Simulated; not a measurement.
**ZrN/WSe2/Mg under bias**

Aim: the current through ZrN/WSe2/Mg at finite bias, with the potential solved under that bias. The lower electrode is ZrN rock salt(111), the upper one Mg hcp(0001); the barrier is WSe2 2H layers (two layers in the relaxed core). In the first transport cell, after relaxation, the nearest pair of electrode and barrier is Zr–Se at 2.71 Å, along the normal, at the lower face and Mg–Se at 2.76 Å, along the normal, at the upper one. All share a net of side 3.3 Å, which strains the lower electrode by +1.5 %, the upper one by +3.5 % and the barrier by +0.0 %, against typed lattice constants near PBE's. The first steps treat the bulk electrodes alone.

Program: an electronic-structure code. Level of theory: PBE+D3(BJ) DFT, plane waves, PAW files, in the first sound run; inputs show where later runs differ. Results are calculated unless marked as measured.

Most raw output is cut from this account.

## (1) Starting point

It takes space group R-3m (No. 166, trigonal). The conventional cell has a = 3.300 Å, b = 3.300 Å, c = 7.886 Å, α = 90.00°, β = 90.00°, γ = 120.00°. Nearest to Zr lie 6 N at 2.31 Å. N has 6 Zr at 2.31 Å nearest. Farther neighbours and most contacts between anions are not listed.

Coordinates:

```cif
data_structure
_symmetry_space_group_name_H-M 'R-3m:H'
_symmetry_Int_Tables_number 166
_cell_length_a 3.3000
_cell_length_b 3.3000
_cell_length_c 7.8863
_cell_angle_alpha 90.000
_cell_angle_beta 90.000
_cell_angle_gamma 120.000
_cell_volume 74.38
loop_
_atom_site_label
_atom_site_type_symbol
_atom_site_symmetry_multiplicity
_atom_site_Wyckoff_symbol
_atom_site_fract_x
_atom_site_fract_y
_atom_site_fract_z
_atom_site_occupancy
Zr1 Zr 3 a 0.00000 0.00000 0.00000 1
N1 N 3 b 0.33333 0.66667 0.16667 1
```

## (2) The strained electrode, 6 atoms, electrode ZrN rock salt(111)

The electrode is held to the junction's net and relaxed along the normal; its spacing is used for the ideal lead layers.

Input file input.yaml:

```yaml
crystal:
  lattice:
    - [3.3, 0.0, 0.0]
    - [-1.65, 2.8578838325, 0.0]
    - [0.0, 0.0, 7.8863160094]
  atoms:
    - { symbol: Zr, position: [0.0, 0.0, 0.0] }
    - { symbol: "N", position: [0.3333333333, 0.6666666667, 0.1666666667] }
    - { symbol: Zr, position: [0.6666666667, 0.3333333333, 0.3333333333] }
    - { symbol: "N", position: [0.0, 0.0, 0.5] }
    - { symbol: Zr, position: [0.3333333333, 0.6666666667, 0.6666666667] }
    - { symbol: "N", position: [0.6666666667, 0.3333333333, 0.8333333333] }
kpoints:
  mp_grid: { grid: [12, 12, 4] }
scf:
  occupations: { method: fermi_dirac, width: 0.1 }
  max_iter: 150
hamiltonian:
  xc: pbe
  dispersion: d3bj
relax:
  f_tol: 0.01
  max_steps: 40
  cell: { fix: [a, b, angles] }
```

The run is started by

```
$ dft run input.yaml --threads 4 --pin off --max-ram 16384MiB --backend cpu --events-out ev --progress --plain --runs-dir out
```

Elapsed: 14 s, on 4 threads of Arm Neoverse V1, shared host; peak memory 0.48 GiB.

This run has no spin polarisation although its electron count is odd.

Relaxation path:

```csv
step,energy less that of the first step (eV),largest force component (eV/Å),pressure (GPa),volume (Å³)
1,0.0000,0.0000,-10.80,74.38
2,0.0072,0.0000,-1.58,71.52
3,-0.0316,0.0000,-6.98,73.13
4,-0.0318,0.0000,-6.79,73.07
5*,-0.0292,0.0000,-6.84,73.07
6,-0.0292,0.0000,-6.79,73.05
7*,-0.0292,0.0000,-6.79,73.05
```

Relaxation steps marked * repeat the geometry before them on a plane-wave basis chosen anew for their cell, so energy and pressure can jump there. Relaxation step 2 was tried and not accepted.

Forces are held to the 36 operations that the run works with; a distortion that breaks them can't arise in this run.

```csv
"conventional cell, symmetrised",before,after,change
a (Å),3.300,3.300,+0.0 %
b (Å),3.300,3.300,+0.0 %
c (Å),7.886,7.746,-1.8 %
volume (Å³/atom),12.40,12.18,-1.8 %
```

The relaxed structure:

```cif
data_structure
_symmetry_space_group_name_H-M 'P 1'
_symmetry_Int_Tables_number 1
_cell_length_a 3.3000
_cell_length_b 3.3000
_cell_length_c 7.7458
_cell_angle_alpha 90.000
_cell_angle_beta 90.000
_cell_angle_gamma 120.000
_cell_volume 73.05
loop_
_atom_site_label
_atom_site_type_symbol
_atom_site_fract_x
_atom_site_fract_y
_atom_site_fract_z
_atom_site_occupancy
Zr1 Zr 0.00000 0.00000 0.00000 1
N2 N 0.33333 0.66667 0.16667 1
Zr3 Zr 0.66667 0.33333 0.33333 1
N4 N 0.00000 0.00000 0.50000 1
Zr5 Zr 0.33333 0.66667 0.66667 1
N6 N 0.66667 0.33333 0.83333 1
```

This step gave:

```yaml
free_energy: -13716.4311 eV
fermi_energy: 17.48 eV
pressure: -6.794 GPa
```

## (3) Layer spacing of the electrode, 2 atoms, electrode Mg hcp(0001)

System of this step: Mg. Symmetry: P6_3/mmc, No. 194, hexagonal system. The conventional cell has a = 3.300 Å, b = 3.300 Å, c = 5.065 Å, α = 90.00°, β = 90.00°, γ = 120.00°. Nearest to Mg lie 12 Mg at 3.17 to 3.30 Å.

input.yaml, the sections that differ from step 2:

```yaml
crystal:
  lattice:
    - [3.3, 0.0, 0.0]
    - [-1.65, 2.8578838325, 0.0]
    - [0.0, 0.0, 5.0647241379]
  atoms:
    - { symbol: Mg, position: [0.0, 0.0, 0.0] }
    - { symbol: Mg, position: [0.3333333333, 0.6666666667, 0.5] }
kpoints:
  mp_grid: { grid: [12, 12, 6] }
# scf, hamiltonian, relax: as in step 2
```

Run time: 2.2 s. Hardware: 4 threads; peak memory 0.33 GiB.

The steps of the relaxation:

```csv
step,energy less that of the first step (eV),largest force component (eV/Å),pressure (GPa),volume (Å³)
1,0.0000,0.0000,-3.02,47.77
2,-0.0044,0.0000,-2.55,47.06
3,-0.0049,0.0000,-2.33,46.76
4*,-0.0049,0.0000,-2.33,46.76
```

Relaxation steps marked * repeat the geometry before them on a plane-wave basis chosen anew for their cell, so energy and pressure can jump there.

The run keeps the 24 symmetry operations that it works with, so distortions that break them were not tested.

```csv
"conventional cell, symmetrised",before,after,change
a (Å),3.300,3.300,+0.0 %
b (Å),3.300,3.300,+0.0 %
c (Å),5.065,4.958,-2.1 %
volume (Å³/atom),23.88,23.38,-2.1 %
```

The relaxed structure:

```
Mg
1.0
     3.30000    0.00000    0.00000
    -1.65000    2.85788    0.00000
     0.00000    0.00000    4.95817
Mg
2
Direct
  0.00000 0.00000 0.00000
  0.33333 0.66667 0.50000
```

Numbers from this step:

| Quantity | Value |
| --- | --- |
| free energy | -3848.1549 eV |
| Fermi energy | 5.468 eV |
| pressure | -2.330 GPa |

The cell shrank by 2.1 % in volume.

## (4) Relaxing the interfaces

System of this step: ZrN/WSe2/Mg. The cell holds 14 atoms: 2 N, 2 Zr, 4 Se, 2 W and 4 Mg. Its edges and angles: a = 3.300 Å, b = 3.300 Å, c = 43.225 Å, α = 90.0°, β = 90.0°, γ = 120.0°. Vacuum lies along c.

The starting distances are typed guesses, too rough for a quantity that is exponential in distance. A short slab in vacuum serves: only the barrier and the layers next to it are taken over, and later cells can add or drop layers in the barrier's middle. The dipole correction removes the field that unlike faces would set up across the vacuum. Dispersion is added because the sheets are held by van der Waals forces.

Input file input.yaml:

```yaml
crystal:
  lattice:
    - [3.3, 0.0, 0.0]
    - [-1.65, 2.8578838325, 0.0]
    - [0.0, 0.0, 43.2252442116]
  atoms:
    - { symbol: "N", position: [0.0, 0.0, 0.1850770342] }
    - { symbol: Zr, position: [0.33333333, 0.66666667, 0.215484867] }
    - { symbol: "N", position: [0.66666667, 0.33333333, 0.2458926999] }
    - { symbol: Zr, position: [0.0, 0.0, 0.2763005328] }
    - { symbol: Se, position: [0.0, 0.0, 0.3433909577] }
    - { symbol: W, position: [0.66666667, 0.33333333, 0.3822571348] }
    - { symbol: Se, position: [0.0, 0.0, 0.421123312] }
    - { symbol: Se, position: [0.66666667, 0.33333333, 0.4943444137] }
    - { symbol: W, position: [0.0, 0.0, 0.5332105908] }
    - { symbol: Se, position: [0.66666667, 0.33333333, 0.572076768] }
    - { symbol: Mg, position: [0.66666667, 0.33333333, 0.6391671929] }
    - { symbol: Mg, position: [0.33333333, 0.66666667, 0.6977524505] }
    - { symbol: Mg, position: [0.66666667, 0.33333333, 0.7563377082] }
    - { symbol: Mg, position: [0.33333333, 0.66666667, 0.8149229658] }
kpoints:
  mp_grid: { grid: [8, 8, 1] }
scf:
  occupations: { method: fermi_dirac, width: 0.1 }
  max_iter: 150
hamiltonian:
  xc: pbe
  dispersion: d3bj
efield:
  axis: 3
  dipole_correction: true
relax:
  f_tol: 0.04
  max_steps: 60
output:
  forces: true
```

Run time: 94 s. Hardware: 4 threads; peak memory 1.3 GiB.

The steps of the relaxation:

```csv
step,energy less that of the first step (eV),largest force component (eV/Å)
1,0.0000,5.2302
2,-1.3396,2.1992
3,-1.8067,0.5446
4,-1.8046,1.1146
5,-1.8659,0.2089
6,-1.8764,0.2356
7,-1.8948,0.0885
8,-1.9002,0.1045
9,-1.9044,0.0350
```

Relaxation step 4 was tried and not accepted.

Forces are held to the 6 operations that the run works with; a distortion that breaks them can't arise in this run.

The atoms that moved most (Å):

```csv
atom,dx,dy,dz,length
N1,0.000,0.000,0.715,0.715
N3,0.000,0.000,0.513,0.513
Mg14,0.000,0.000,-0.426,0.426
Mg13,0.000,0.000,-0.397,0.397
Mg12,0.000,0.000,-0.342,0.342
Mg11,0.000,0.000,-0.251,0.251
Zr4,0.000,0.000,0.235,0.235
Zr2,0.000,0.000,0.138,0.138
```

This step gave:

- free energy: -59488.7556 eV
- Fermi energy: 5.955 eV

The largest force component on a free atom ends at 0.035 eV/Å. At one or more of this run's solves the program warned of density in the dipole ramp over its bound, where dipole, forces and levels can be off.

## (5) Current against voltage

This step: PBE DFT, plane waves, PAW files; current against voltage, self-consistent between two reservoirs.

System of this step: ZrN/WSe2/Mg. The cell holds 33 atoms: 8 N, 8 Zr, 4 Se, 2 W and 11 Mg. Its edges and angles: a = 3.300 Å, b = 3.300 Å, c = 73.062 Å, α = 90.0°, β = 90.0°, γ = 120.0°. Regions: left electrode, 16 atoms (8 N and 8 Zr); barrier, 6 atoms (4 Se and 2 W); right electrode, 11 atoms (11 Mg). Vacuum lies along c.

Under bias the potential drop changes the barrier, so density and potential are solved anew at each voltage between two reservoirs. The leads must hold the reservoirs as well as the screening charge.

Input file input.yaml:

```yaml
crystal:
  lattice:
    - [3.3, 0.0, 0.0]
    - [-1.65, 2.8578838325, 0.0]
    - [0.0, 0.0, 73.0618960475]
  atoms:
    - { symbol: "N", position: [0.0, 0.0, 0.0958091752] }
    - { symbol: Zr, position: [0.33333333, 0.66666667, 0.1134787545] }
    - { symbol: "N", position: [0.66666667, 0.33333333, 0.1311483338] }
    - { symbol: Zr, position: [0.0, 0.0, 0.1488179131] }
    - { symbol: "N", position: [0.33333333, 0.66666667, 0.1664874924] }
    - { symbol: Zr, position: [0.66666667, 0.33333333, 0.1841570717] }
    - { symbol: "N", position: [0.0, 0.0, 0.201826651] }
    - { symbol: Zr, position: [0.33333333, 0.66666667, 0.2194962303] }
    - { symbol: "N", position: [0.66666667, 0.33333333, 0.2371658096] }
    - { symbol: Zr, position: [0.0, 0.0, 0.2548353889] }
    - { symbol: "N", position: [0.33333333, 0.66666667, 0.2725049682] }
    - { symbol: Zr, position: [0.66666667, 0.33333333, 0.2901745475] }
    - { symbol: "N", position: [0.0, 0.0, 0.3078441267] }
    - { symbol: Zr, position: [0.33333333, 0.66666667, 0.325513706] }
    - { symbol: "N", position: [0.66666667, 0.33333333, 0.3431832853] }
    - { symbol: Zr, position: [0.0, 0.0, 0.3573623727] }
    - { symbol: Se, position: [0.0, 0.0, 0.3944368797] }
    - { symbol: W, position: [0.66666667, 0.33333333, 0.4177629288] }
    - { symbol: Se, position: [0.0, 0.0, 0.4406560639] }
    - { symbol: Se, position: [0.66666667, 0.33333333, 0.4815239383] }
    - { symbol: W, position: [0.0, 0.0, 0.5045062824] }
    - { symbol: Se, position: [0.66666667, 0.33333333, 0.527565876] }
    - { symbol: Mg, position: [0.66666667, 0.33333333, 0.5653926524] }
    - { symbol: Mg, position: [0.33333333, 0.66666667, 0.5988091974] }
    - { symbol: Mg, position: [0.66666667, 0.33333333, 0.6327404893] }
    - { symbol: Mg, position: [0.33333333, 0.66666667, 0.6666717813] }
    - { symbol: Mg, position: [0.66666667, 0.33333333, 0.7006030732] }
    - { symbol: Mg, position: [0.33333333, 0.66666667, 0.7345343651] }
    - { symbol: Mg, position: [0.66666667, 0.33333333, 0.7684656571] }
    - { symbol: Mg, position: [0.33333333, 0.66666667, 0.802396949] }
    - { symbol: Mg, position: [0.66666667, 0.33333333, 0.8363282409] }
    - { symbol: Mg, position: [0.33333333, 0.66666667, 0.8702595329] }
    - { symbol: Mg, position: [0.66666667, 0.33333333, 0.9041908248] }
kpoints:
  mp_grid: { grid: [12, 12, 1] }
scf:
  occupations: { method: fermi_dirac, width: 0.1 }
  max_iter: 150
hamiltonian:
  xc: pbe
output:
  current_voltage:
    bias: [0.5, 1.5, -0.5, -1.5]
    kmesh: [18, 18]
    leads: [[6, 8], [27, 29]]
    electrode_ends: [15, 22]
  write_potential: true
  write_density: true
  volumetric_format: npy
  elf: true
```

Wall time 41 min (4 threads); peak memory 6.1 GiB; 2.6 h of CPU time.

Numbers from this step:

- free energy: -100376.3194 eV
- Fermi energy: 8.382 eV
- conductance at zero bias: 4.06e13 S/m²

Checks by voltage:

```csv
bias (V),current density (ampere/m²),current on every other mesh point (ampere),drop across the junction (V),electrons moved,electrons in bound states,"misfit, lower lead (eV)","misfit, upper lead (eV)",iterations
-1.5,-3.95e13,-3.86e-6,-1.438,-0.02449,0.01897,0.1048,0.025,13
-0.5,-1.25e13,-1.28e-6,-0.4811,-0.00982,4.21e-4,0.09786,0.01577,9
0,0,0,0,0,0,0.09772,0.01247,7
0.5,1.76e13,1.41e-6,0.4742,0.008758,0.003534,0.09329,0.007966,11
1.5,7.09e13,7.03e-6,1.428,0.01767,0.07575,0.08185,0.02832,13
```

Cell area 9.431 Å^2. Current through one cell against bias:

```csv
bias (V),current through one cell (μA)
-1.50,-3.72
-0.50,-1.18
0.00,0
0.50,1.66
1.50,6.69
```

Bias 0 V. Transmission and channels, zone mean against energy, zero at the mean Fermi level:

```csv
energy (eV),transmission,"channels, left","channels, right"
-0.259,0.0180,1.35,0.799
-0.233,0.0197,1.35,0.799
-0.207,0.0208,1.35,0.744
-0.181,0.0238,1.35,0.744
-0.155,0.0263,1.35,0.744
-0.129,0.0299,1.31,0.744
-0.103,0.0347,1.31,0.818
-0.078,0.0375,1.31,0.818
-0.052,0.0416,1.35,0.781
-0.026,0.0453,1.39,0.855
0.000,0.0492,1.39,0.873
0.026,0.0531,1.39,0.873
0.052,0.0570,1.39,0.861
0.078,0.0616,1.43,0.861
0.103,0.0681,1.44,0.880
0.129,0.0718,1.41,0.917
0.155,0.0767,1.41,0.935
0.181,0.0864,1.43,0.954
0.207,0.0799,1.43,0.972
0.233,0.0920,1.46,0.935
0.259,0.0696,1.48,0.935
```

Bias 1.5 V. Transmission and channels, zone mean against energy, zero at the mean Fermi level:

```csv
energy (eV),transmission,"channels, left","channels, right"
-1.034,5.7e-5,0.528,0.929
-0.957,5.4e-5,0.528,0.799
-0.879,7.2e-5,0.602,0.818
-0.827,6.6e-5,0.620,0.818
-0.750,7.2e-5,0.620,0.855
-0.672,9.1e-5,0.694,0.861
-0.595,1.1e-4,0.694,0.880
-0.543,1.2e-4,0.694,0.954
-0.465,1.4e-4,0.713,0.898
-0.388,2.2e-4,0.787,1.10
-0.310,3.1e-4,0.880,1.08
-0.259,5.8e-4,0.917,1.08
-0.181,0.00181,0.917,1.12
-0.103,0.0104,0.954,1.16
-0.026,0.0307,0.954,1.10
0.000,0.00623,0.954,1.14
0.026,0.00732,1.03,1.14
0.103,0.0131,1.08,1.14
0.181,0.0414,1.13,1.27
0.259,0.0904,1.15,1.34
0.310,0.137,1.18,1.38
0.388,0.131,1.20,1.38
0.465,0.174,1.35,1.47
0.543,0.202,1.35,1.39
0.595,0.183,1.31,1.41
0.672,0.157,1.35,1.32
0.750,0.125,1.39,1.28
0.827,0.0920,1.44,1.24
0.879,0.0907,1.41,1.24
0.957,0.112,1.46,1.47
1.034,0.225,1.5,1.37
```

Bias -1.5 V. Table of transmission and channels, zone mean by energy, zero at the mean Fermi level:

```csv
energy (eV),transmission,"channels, left","channels, right"
-1.034,0.0137,1.20,1.04
-0.957,0.0101,1.35,1.06
-0.879,0.0158,1.35,1.08
-0.853,0.0328,1.31,1.08
-0.827,0.0279,1.31,1.08
-0.750,0.00748,1.35,1.08
-0.672,0.00899,1.39,1.11
-0.595,0.0113,1.41,1.11
-0.543,0.0109,1.43,1.13
-0.465,0.00968,1.46,1.13
-0.388,0.00899,1.52,1.13
-0.310,0.00910,1.56,1.04
-0.259,0.00867,1.56,0.981
-0.181,0.00837,1.61,0.957
-0.103,0.00889,1.74,0.920
-0.026,0.00855,1.69,0.889
0.000,0.00868,1.69,0.833
0.026,0.00896,1.69,0.833
0.103,0.0122,1.80,0.870
0.181,0.0126,1.74,0.787
0.259,0.0153,1.72,0.725
0.310,0.0185,1.67,0.818
0.388,0.0276,1.72,0.929
0.465,0.0538,1.78,0.799
0.543,0.0946,1.91,0.744
0.595,0.120,1.87,0.744
0.646,0.142,1.70,0.818
0.672,0.111,1.65,0.781
0.750,0.170,1.80,0.873
0.827,0.178,1.83,0.880
0.879,0.184,1.95,0.935
0.957,0.194,2.01,0.935
1.034,0.214,1.93,1.10
```

Table of Hartree potential energy less that at 0 V, planar mean by z:

```csv
z (Å),0.5 V (eV),1.5 V (eV),-0.5 V (eV),-1.5 V (eV)
0.0,-0.00845,-0.0258,0.00208,-0.00728
2.5,0.103,0.303,-0.107,-0.335
5.0,0.213,0.630,-0.216,-0.660
7.5,0.271,0.802,-0.271,-0.827
10.0,0.270,0.799,-0.272,-0.825
12.5,0.268,0.792,-0.270,-0.821
15.0,0.263,0.782,-0.261,-0.796
17.5,0.258,0.766,-0.257,-0.782
20.0,0.260,0.771,-0.262,-0.800
22.5,0.252,0.746,-0.260,-0.786
25.0,0.253,0.744,-0.260,-0.780
27.5,0.260,0.740,-0.273,-0.872
30.0,0.210,0.558,-0.223,-0.528
32.5,0.171,0.452,-0.180,-0.358
35.0,-0.100,-0.107,0.123,0.413
37.5,-0.139,-0.217,0.162,0.502
40.0,-0.203,-0.584,0.213,0.606
42.5,-0.218,-0.670,0.221,0.637
45.0,-0.216,-0.665,0.220,0.638
47.5,-0.217,-0.667,0.221,0.642
50.0,-0.218,-0.666,0.221,0.646
52.5,-0.214,-0.658,0.222,0.647
55.0,-0.216,-0.665,0.223,0.651
57.5,-0.225,-0.694,0.225,0.658
60.0,-0.229,-0.700,0.227,0.665
62.5,-0.229,-0.698,0.228,0.671
65.0,-0.230,-0.701,0.228,0.671
67.5,-0.230,-0.704,0.226,0.664
70.0,-0.144,-0.428,0.136,0.395
72.5,-0.0334,-0.0996,0.0267,0.0666
```

Valence density in the ca plane at fractional y = 0.333, with atoms of N and Zr and W and Se and Mg within 0.2 Å of it. It is the smooth field of the valence electrons, not physical close to the nuclei.

Ten steps, logarithmic in the rise over the least value, from '0' (0 e/Å³) to '9' (30 e/Å³), each cell a mean:
```
11000001232211111232110000100000000000011000
10000012576311112476310015640000000000465100
10000013798421113699521038961000000001698300
10000013687311112688421027851000000001587300
11000002354211112354210003420000000000243000
11100000122111111121100000000000000000000000
12110000001112211110000000000000000000000000
22110000000112211000000000000000000000000000
11100000111112211111000000000000000000000000
```
Columns run along c (16.0 Å, from fractional 0.44 to 0.66 of the cell), rows up along a (3.3 Å). Atoms in or near the plane, at fractional coordinates: Se at (0.48, 0.67), Se at (0.53, 0.67), Mg at (0.57, 0.67), Mg at (0.63, 0.67).

ELF in the ca plane at fractional y = 0.333, with atoms of N and Zr and W and Se and Mg within 0.2 Å of it. It is the smooth field of the valence electrons, not physical close to the nuclei.

Ten even steps from '0' (0.00) to '9' (0.79), each cell a mean:
```
00000000000000001234321137985211232367523321
00000000000000000011111389899521212798951221
00000000000000000000011598269732214962882122
00000000000000000000111499589632213885972122
00000000000000000122211259997311222589832221
00000000000000001466421124763111354234224421
00000000000000013688523321221332367421257522
00000000000000013798534421112442377521368623
00000000000000002577522212432222365311146522
```
Columns run along c (16.0 Å, from fractional 0.00 to 0.22 of the cell), rows up along a (3.3 Å). Atoms in or near the plane, at fractional coordinates: N at (0.13, 0.67), Zr at (0.18, 0.67).

Electrostatic potential energy in the ca plane at fractional y = 0.333, with atoms of N and Zr and W and Se and Mg within 0.2 Å of it. With pseudopotentials it is smooth inside the atoms' cores, unlike the true potential.

Values in eV, 5 rows by 16 columns, each cell a mean:
```
  6 -22 -18   7   5  -5   1   7  11   8  -9 -29   4  10  10  -6
  4 -44 -38   6   8 -35 -12  10  11  10 -25 -52  -1  11   9  -5
  6 -23 -19   7   5  -6   1   8  11   8 -10 -31   4  10  10  -6
  6   4   5   5  -4   4  -1   2   9   1   5   4   3   5  11   8
  6   5   6   5  -4   4  -2   2   8   0   5   5   2   4  11   9
```
Columns run along c (16.0 Å, from fractional 0.27 to 0.49 of the cell; values clipped at the 3rd and 97th percentile), rows up along a (3.3 Å). Atoms in or near the plane, at fractional coordinates: Zr at (0.29, 0.67), N at (0.34, 0.67), W at (0.42, 0.67), Se at (0.48, 0.67).

All 5 points reached self-consistency. On every other mesh point the currents change by up to 15 %. The leads' potential repeats within 105 meV, on the large side, so longer leads could move the currents.

[end of part 1 of 2]

[Logs are printed without paths, hosts, clocks, repeated set-up lines and the standing remarks that a program may print on its own settings, such as how far it seeks lower states.]

[Hosts, paths, dates, database ids (printed as entryN), source tags and the programs' standing remarks are cut or masked in the printed files.]
